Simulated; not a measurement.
# A bimetallic surface: Nb on Al(100), half in the top layer, both faces, part 5 of 5

Wanted: the photoemission signature of Nb on Al(100), half in the top layer, both faces.

DFT, r2SCAN, plane-wave PAW, default files, scalar-relativistic.

So far, work function, upper face (eV): step 2 (the clean face) 4.37; step 3 (relaxing the atoms) 4.40; step 4 (layer-resolved bands, DOS and potential) 4.36; step 6 (a slab without images along the normal) 4.36.

## (7) Constant-energy maps

Analysers record intensity over the zone at fixed energy, so the same weights are taken on a square grid of wave vectors.

input.yaml reads:

```yaml
crystal:
  lattice:
    - [5.713422792, 0.0, 0.0]
    - [0.0, 5.713422792, 0.0]
    - [0.0, 0.0, 22.08]
  atoms:
    - { symbol: Nb, position: [0.0, 0.0, 0.6664051107] }
    - { symbol: Nb, position: [0.5, 0.0, 0.6664051107] }
    - { symbol: Al, position: [0.0, 0.5, 0.6860546443] }
    - { symbol: Al, position: [0.5, 0.5, 0.6860546443] }
    - { symbol: Al, position: [0.25, 0.2620857699, 0.5880450299] }
    - { symbol: Al, position: [0.75, 0.2620857699, 0.5880450299] }
    - { symbol: Al, position: [0.25, 0.7379142301, 0.5880450299] }
    - { symbol: Al, position: [0.75, 0.7379142301, 0.5880450299] }
    - { symbol: Al, position: [0.0, 0.0, 0.5] }
    - { symbol: Al, position: [0.5, 0.0, 0.5] }
    - { symbol: Al, position: [0.0, 0.5, 0.5] }
    - { symbol: Al, position: [0.5, 0.5, 0.5] }
    - { symbol: Al, position: [0.25, 0.2620857699, 0.4119549701] }
    - { symbol: Al, position: [0.75, 0.2620857699, 0.4119549701] }
    - { symbol: Al, position: [0.25, 0.7379142301, 0.4119549701] }
    - { symbol: Al, position: [0.75, 0.7379142301, 0.4119549701] }
    - { symbol: Nb, position: [0.0, 0.0, 0.3335948893] }
    - { symbol: Nb, position: [0.5, 0.0, 0.3335948893] }
    - { symbol: Al, position: [0.0, 0.5, 0.3139453557] }
    - { symbol: Al, position: [0.5, 0.5, 0.3139453557] }
kpoints:
  mp_grid: { grid: [8, 8, 1] }
scf:
  occupations: { method: fermi_dirac, width: 0.05 }
  n_extra_bands: 20
hamiltonian:
  xc: r2scan
  pseudopotentials: { kind: paw }
output:
  forces: true
  write_potential: true
  volumetric_format: []
  eigenstates:
    kpoints:
      - [-0.2403118, -0.2403118, 0.0]
      - [-0.0852728, -0.2403118, 0.0]
      - [0.0697662, -0.2403118, 0.0]
      - [0.2248052, -0.2403118, 0.0]
      - [0.3798442, -0.2403118, 0.0]
      - [-0.465117, -0.2403118, 0.0]
      # [... 73 more points ...]
      - [-0.155039, 0.0, 0.0]
      - [0.0, 0.0, 0.0]
    e_range: [-3.0, 1.5]
    unfold:
      supercell_matrix: [[2, 0, 0], [0, 2, 0], [0, 0, 1]]
      layers:
        axis: 3
        edges: [0.132786, 0.433966, 0.434066, 0.565933, 0.566033, 0.867212]
```

Launch:

```sh
$ dft run input.yaml --threads 4 --pin off --max-ram 12288MiB --backend cpu --events-out ev --progress --plain --runs-dir out
```

Numbers of over 12 decimals in the logs are rounded to 6 here.

The log of the run:

```text
[...]
Crystal: 20 atoms, lattice volume = 720.762 Å³
Basis set: ecut = 500 eV, 18325 PW (Γ), exchange–correlation on 180×180×648 points (64 copies of the dense FFT grid, shifted against one another)
Bands: 70, of which v1, the nominal top of the filled ones, is band 50 counted from 1 (49 counted from 0)
Symmetry: 16 space group operations
[...]
k-points: 25 of 64
[...]
SCF iter   1: F=—  HF=-26894.214806 eV  |F-HF|=—  |Δ(HF+E_count)|=         —  Δρ=5.16e-3  dr2=6.24e-1  dr2_τ=1.17e-1  ethr=1.77e-3  ⟨swp⟩=8.8  Hψ=9406  notcnv=0  defer=27
[...]
SCF iter   8: F=-26894.297735 eV  HF=-26894.297735 eV  |F-HF|=5.79e-8  |Δ(HF+E_count)|=   3.66e-7  Δρ=2.78e-6  dr2=7.93e-8  dr2_τ=4.34e-9  ethr=1.00e-10  ⟨swp⟩=21.6  Hψ=16993  notcnv=0
SCF 1 converged in 8 iterations: F = -26894.297735 eV  dr2 = 7.93e-8
[...]
SCF converged after 8 iterations
Free energy (F): -26894.297735 eV
[...]
Internal energy: -26894.176814 eV  (E = F + TS)
E sigma→0 (E₀):  -26894.237275 eV
Entropy (-TS):   -0.120921 eV (-6.046 meV/atom)
Fermi energy:    2.505207 eV
[...]
--- Forces (eV/Å), atoms counted from 1 ---
  atom   1  Nb     0.00000000    -0.00000000     0.03636954
  atom   2  Nb     0.00000000    -0.00000000     0.03636954
  atom   3  Al     0.00000000     0.00000000    -0.01386474
  atom   4  Al     0.00000000     0.00000000    -0.01386474
  atom   5  Al     0.00000000    -0.00133628     0.02485532
  atom   6  Al    -0.00000000    -0.00133628     0.02485532
  atom   7  Al     0.00000000     0.00133628     0.02485532
  atom   8  Al     0.00000000     0.00133628     0.02485532
  atom   9  Al     0.00000000     0.00000000     0.00000000
  atom  10  Al     0.00000000     0.00000000     0.00000000
  atom  11  Al    -0.00000000    -0.00000000    -0.00000000
  atom  12  Al    -0.00000000    -0.00000000    -0.00000000
  atom  13  Al    -0.00000000    -0.00133628    -0.02485532
  atom  14  Al    -0.00000000    -0.00133628    -0.02485532
  atom  15  Al     0.00000000     0.00133628    -0.02485532
  atom  16  Al    -0.00000000     0.00133628    -0.02485532
  atom  17  Nb     0.00000000    -0.00000000    -0.03636954
  atom  18  Nb     0.00000000    -0.00000000    -0.03636954
  atom  19  Al     0.00000000     0.00000000     0.01386474
  atom  20  Al    -0.00000000     0.00000000     0.01386474
  max |Σ_I F_I| component: 3.47e-18 eV/Å
--- Band table (eV; the first three rows and the last of 25) ---
  k-point 0: bands = [... 46 lower, 1.1826, 1.2395, 1.3500, 2.2799, 2.3323, 2.3361, 2.8651, 2.9338, ... 16 higher]
  k-point 1: bands = [... 46 lower, 1.4087, 1.4532, 2.0451, 2.2462, 2.4685, 2.5338, 2.8980, 2.9504, ... 16 higher]
  k-point 2: bands = [... 46 lower, 1.6109, 1.8690, 2.3425, 2.6158, 2.7217, 2.7723, 2.8343, 2.9699, ... 16 higher]
  k-point 24: bands = [... 46 lower, 2.0532, 2.0532, 2.2386, 2.2386, 2.2858, 2.2858, 2.5678, 2.5678, ... 16 higher]
```

Elapsed: 2.8 min, on 4 threads of Arm Neoverse V2, shared host; peak memory 4.2 GiB.

Numbers from this step:

```yaml
fermi_energy: 2.505 eV
```

A(k, E = +0.00 eV), top over kx and ky. Zero: Fermi level; centre [0, 0, 0]; axes [1, 0, 0], [0, 1, 0].

Ten even steps from '_' (0.15 eV⁻¹) to '@' (1.33 eV⁻¹):
```
**%%##****@@..______..@@****##%%**
__==--__==**::::..::::**==__--==__
__----__==**--::..::--**==__----__
****++####@@..______..@@####++****
%%::::%%==##==------==##==%%::::%%
==++====--++**--==--**++--====++==
::----::##**::______::**##::----::
..----..##**..........**##..----..
......::==++..______..++==::......
..----..##**..........**##..----..
::----::##**::______::**##::----::
==++====--++**--==--**++--====++==
%%::::%%==##==------==##==%%::::%%
****++####@@..______..@@####++****
__----__==**--::..::--**==__----__
__==--__==**::::..::::**==__--==__
**%%##****@@..______..@@****##%%**
```
Columns: kx (Å⁻¹) from -1.36 to 1.36; rows upwards: ky (Å⁻¹) from -1.36 to 1.36.

A(k, E = -0.50 eV), top over kx and ky. Zero: Fermi level; centre [0, 0, 0]; axes [1, 0, 0], [0, 1, 0].

Ten even steps from '0' (0.10 eV⁻¹) to '9' (1.29 eV⁻¹):
```
73267421012476237
31123100000132113
31133100000133113
63267431013476236
19911710001711991
01200713531700210
56472511111527465
21117210001271112
30037200000273003
21117210001271112
56472511111527465
01200713531700210
19911710001711991
63267431013476236
31133100000133113
31123100000132113
73267421012476237
```
Columns: kx (Å⁻¹) from -1.36 to 1.36; rows upwards: ky (Å⁻¹) from -1.36 to 1.36.

Levels are drawn here with a half width of 0.15 eV, so heights of A(k,E) don't compare between steps with other widths.

In the map at +0.00 eV the intensity peaks 1.46 Å⁻¹ from the map's centre (the map runs past the first zone), and 72 % of the points pass 30 % of that peak; the grid step of 0.17 Å⁻¹ is coarse against sharp contours.

## (8) Other settings

This step: DFT, r2SCAN, plane-wave PAW, default files, scalar-relativistic; changed: basis.ecutwfc = "200 eV".

Other settings are tried.

Edit input.yaml of step 7 so:

```diff
@@ -38,18 +38,13 @@
   volumetric_format: []
-  eigenstates:
-    kpoints:
-      - [-0.2403118, -0.2403118, 0.0]
-      - [-0.0852728, -0.2403118, 0.0]
-      - [0.0697662, -0.2403118, 0.0]
-      - [0.2248052, -0.2403118, 0.0]
-      - [0.3798442, -0.2403118, 0.0]
-      - [-0.465117, -0.2403118, 0.0]
-      # [... 73 more points ...]
-      - [-0.155039, 0.0, 0.0]
-      - [0.0, 0.0, 0.0]
-    e_range: [-3.0, 1.5]
-    unfold:
-      supercell_matrix: [[2, 0, 0], [0, 2, 0], [0, 0, 1]]
-      layers:
-        axis: 3
-        edges: [0.132786, 0.433966, 0.434066, 0.565933, 0.566033, 0.867212]
+  dos:
+    projected:
+      site_lists:
+        layer_1: [3, 2, 1, 0]
+        layer_2: [4, 5, 6, 7]
+        layer_3: [8, 9, 10, 11]
+        other_layers: [12, 13, 14, 15, 16, 17, 18, 19]
+    de: 0.05
+    e_range: [-30, 12]
+    method: { smearing: { sigma: 0.15, scheme: gaussian } }
+basis:
+  ecutwfc: "200 eV"
```

The log of the run:

```text
Warning: basis.ecutwfc = 200 eV is below the records' recommended 500 eV, and the density's cutoff is lower with it unless basis.ecutrho_ratio is high enough to keep the records' density cutoff: compare with a run at a higher cutoff
[...]
Crystal: 20 atoms, lattice volume = 720.762 Å³
Basis set: ecut = 200 eV, 4643 PW (Γ), exchange–correlation on 108×108×432 points (64 copies of the dense FFT grid, shifted against one another)
Bands: 70, of which v1, the nominal top of the filled ones, is band 50 counted from 1 (49 counted from 0)
Symmetry: 16 space group operations
[...]
k-points: 25 of 64
[...]
SCF iter   1: F=—  HF=-26880.033717 eV  |F-HF|=—  |Δ(HF+E_count)|=         —  Δρ=2.01e-2  dr2=2.78e0  dr2_τ=1.06e0  ethr=1.77e-3  ⟨swp⟩=9.0  Hψ=9053  notcnv=0  defer=27
[...]
SCF iter   9: F=-26879.798530 eV  HF=-26879.798530 eV  |F-HF|=5.90e-8  |Δ(HF+E_count)|=   1.74e-7  Δρ=6.74e-7  dr2=5.63e-9  dr2_τ=1.17e-10  ethr=1.00e-10  ⟨swp⟩=23.2  Hψ=15251  notcnv=0
SCF 1 converged in 9 iterations: F = -26879.798530 eV  dr2 = 5.63e-9
[...]
SCF converged after 9 iterations
Free energy (F): -26879.798530 eV
[...]
Internal energy: -26879.681624 eV  (E = F + TS)
E sigma→0 (E₀):  -26879.740077 eV
Entropy (-TS):   -0.116906 eV (-5.845 meV/atom)
Fermi energy:    2.574087 eV
[...]
--- Forces (eV/Å), atoms counted from 1 ---
  atom   1  Nb    -0.00000000     0.00000000    -0.12781227
  atom   2  Nb    -0.00000000     0.00000000    -0.12781227
  atom   3  Al     0.00000000     0.00000000     0.04056445
  atom   4  Al    -0.00000000     0.00000000     0.04056445
  atom   5  Al     0.00000000    -0.10375718     0.11019272
  atom   6  Al    -0.00000000    -0.10375718     0.11019272
  atom   7  Al     0.00000000     0.10375718     0.11019272
  atom   8  Al     0.00000000     0.10375718     0.11019272
  atom   9  Al     0.00000000     0.00000000     0.00000000
  atom  10  Al     0.00000000     0.00000000     0.00000000
  atom  11  Al     0.00000000     0.00000000     0.00000000
  atom  12  Al     0.00000000     0.00000000     0.00000000
  atom  13  Al    -0.00000000    -0.10375718    -0.11019272
  atom  14  Al    -0.00000000    -0.10375718    -0.11019272
  atom  15  Al     0.00000000     0.10375718    -0.11019272
  atom  16  Al     0.00000000     0.10375718    -0.11019272
  atom  17  Nb    -0.00000000    -0.00000000     0.12781227
  atom  18  Nb     0.00000000    -0.00000000     0.12781227
  atom  19  Al     0.00000000     0.00000000    -0.04056445
  atom  20  Al    -0.00000000     0.00000000    -0.04056445
  max |Σ_I F_I| component: 4.86e-17 eV/Å
--- Band table (eV; the first three rows and the last of 25) ---
  k-point 0: bands = [... 46 lower, 1.2655, 1.3367, 1.3750, 2.3671, 2.3740, 2.4134, 2.9030, 2.9735, ... 16 higher]
  k-point 1: bands = [... 46 lower, 1.4544, 1.4578, 2.0938, 2.3171, 2.5352, 2.5760, 2.9563, 2.9873, ... 16 higher]
  k-point 2: bands = [... 46 lower, 1.6521, 1.9277, 2.3910, 2.6862, 2.7690, 2.8374, 2.9075, 3.0382, ... 16 higher]
  k-point 24: bands = [... 46 lower, 2.0921, 2.0921, 2.3145, 2.3145, 2.3757, 2.3757, 2.6875, 2.6875, ... 16 higher]
```

The job ended after 15 s (4 threads; peak memory 1.2 GiB; 57 s of CPU time).

Residual by cycle:

cycle, log10 residual and a bar from the least value:
```
        1        0.4 ##############################
        2       -0.3 ############################
        3       -2.0 ######################
        4       -3.1 ##################
        5       -3.7 ################
        6       -4.6 #############
        7       -5.8 #########
        8       -6.9 #####
        9       -8.2
```

The run finished with changed settings (basis.ecutwfc = "200 eV"); it serves as a test.

Side by side:

| quantity | this run | sound run | difference |
| --- | --- | --- | --- |
| free energy (eV) | -26879.80 | -26894.30 | 14.5 |
| energy at zero smearing (eV) | -26879.74 | -26894.24 | 14.5 |
| smearing term TS (eV) | 0.11691 | 0.12092 | -0.00402 |
| Fermi energy (eV) | 2.5741 | 2.5052 | 0.0689 |
| gap by band count (eV) | -0.31221 | -0.33002 | 0.0178 |
| share of occupied states in no projected shell (of the occupied states in the window) | 0.015 | 0.0145 | 5.0e-4 |
| DOS at the Fermi level (states/eV/cell) | 14.186 | 14.467 | -0.280 |
| work function, upper face (eV) | 4.3558 | 4.3644 | -0.00860 |
| work function, lower face (eV) | 4.3558 | 4.3644 | -0.00860 |

## (9) What came out

- work function: 4.36 eV
- change from the clean face: -0.01 eV
- states held at the top: 0.58 eV at Γ (49 % on each face); -1.33 eV at Γ (47 % on each face); 1.46 eV at Γ (50 % on each face); -1.72 eV at X (47 % on each face)
- Nb 4d centre of the filled part above −10 eV, from the plotted curve, layer 1: -2.15 eV
- Al core shifts among the listed atoms, from the last listed one: -0.45 to +0.00 eV

What this shows: The Fermi level of Nb on Al(100), half in the top layer, both faces lies 4.36 eV below the vacuum, a change of -0.01 eV from the clean face. 7 levels of weight over 0.3 between −3.0 and 2.3 eV at the labelled points keep to the outer layers (over 36 % in the top region, under 6 % in the middle), as surface states do (in so thin a slab a quantum-well level with a node in the middle can look the same); of these the nearest to the zero is at 0.58 eV (Γ), an empty state that only inverse or two-photon photoemission would see. Core shifts: Al -0.45 to +0.00 eV. Among the sites run, the most bound Al 2p level is that of Al9 (layer 3), bonded to 12 Al; the least bound, 0.45 eV shallower, that of Al4 (layer 1), tied with Al3, bonded to 6 Al and 2 Nb. At 21.2 eV the valence spectrum has its highest listed peaks within 10.8 eV at 0.2 eV (Nb 4d) and 1.8 eV (Nb 4d). At 1486.7 eV the valence spectrum has its highest listed peaks within 13 eV at 0.2 eV (Nb 4d), 1.8 eV (Nb 4d) and 5.5 eV (mixed, Al 3s leading). The shell named is the one with most of the intensity, cross sections included, not always the one with most states there. In the main run, from 1486.7 eV towards hard X-rays the Al 3s share grows by 28 points, as its cross section falls more slowly with photon energy than those of the shells it gains on. With Coulomb interaction cut along the normal, the work function stays within 0.02 eV. The slab's own atoms span 8.2 Å, so bulk bands appear as a few quantum-well levels, and states of the two faces can mix.

[Logs are printed without paths, hosts, clocks, repeated set-up lines and the standing remarks that a program may print on its own settings, such as how far it seeks lower states.]

[Hosts, paths, dates, database ids (printed as entryN), source tags and the programs' standing remarks are cut or masked in the printed files.]

[Maps of the electrostatic potential energy from the program leave out the sawtooth potential of an applied field or a dipole correction, so their vacuum need not be flat; work functions include it.]
